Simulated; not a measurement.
Entries from a set of simulations; values are calculated unless marked as measured.

## Ga2SSe bilayer (AB) in a perpendicular field

The cell holds 8 atoms: 2 Se, 4 Ga and 2 S. Cell: a = 3.668 Å, b = 3.668 Å, c = 30.581 Å, α = 90.0°, β = 90.0°, γ = 120.0°. Regions: layer 1: Ga2SSe, 4 atoms (1 Se, 2 Ga and 1 S); layer 2: Ga2SSe, 4 atoms (1 Se, 2 Ga and 1 S). Vacuum lies along c.

```xyz
8
Lattice="3.6678 0.0000 0.0000 -1.8339 3.1764 0.0000 0.0000 0.0000 30.5812" Properties=species:S:1:pos:R:3
Se    0.0000    2.1176    9.0000
Ga    0.0000    0.0000   10.1957
Ga    0.0000    0.0000   12.6293
S     0.0000    2.1176   13.6563
Se    1.8339    1.0588   16.9238
Ga    0.0000    2.1176   18.1176
Ga    0.0000    2.1176   20.5515
S     1.8339    1.0588   21.5812
```

```
method                                     : plane-wave DFT, r2SCAN-D4, built-in PAW (and 9 further levels or steps)
program                                    : unnamed code
settings of one run                        : cutoff 500 eV, 18×18×1 k-mesh, smearing width 0.02585 eV, 2 layers, stack Ga2SSe bilayer (AB), PAW set soft 2
cost                                       : 17 runs, 9.8 min in all on 4 threads of AMD EPYC 9R14 (Zen 4), shared host (the runs of this entry)
notes                                      : The program’s warnings: xc potential rough in thin density. Across the functionals the thickness runs from 12.73 to 13.13 Å; those runs use a coarser k-mesh, so they are to be compared with each other. Semilocal functionals give gaps that are too small, and excitons are not included. Spin-orbit coupling is left out.
gap without field                          : 2.14 eV
ionisation energy, upper face              : 6.12 eV
electron affinity, upper face              : 3.98 eV
step between the vacuum levels             : 0.413 eV
equivalent conductor thickness, atoms held : 12.8 Å
equivalent conductor thickness, LDA        : 13.1 Å
equivalent conductor thickness, PBE        : 13.0 Å
equivalent conductor thickness, r2SCAN     : 12.8 Å
equivalent conductor thickness, HSE06      : 12.7 Å
```

The induced dipole equals that of a perfect conductor 12.79 Å thick, while the outer atoms lie 12.58 Å apart; an out-of-plane ε follows only once a thickness t is chosen, by 1 − 1/ε = 12.79 Å / t. The two faces differ: the vacuum level above lies 0.41 eV higher than the one below.

[Logs are printed without paths, hosts, clocks, repeated set-up lines and the standing remarks that a program may print on its own settings, such as how far it seeks lower states.]

[Hosts, paths, dates, database ids (printed as entryN), source tags and the programs' standing remarks are cut or masked in the printed files.]

[Maps of the electrostatic potential energy from the program leave out the sawtooth potential of an applied field or a dipole correction, so their vacuum need not be flat; planar profiles and work functions include it.]
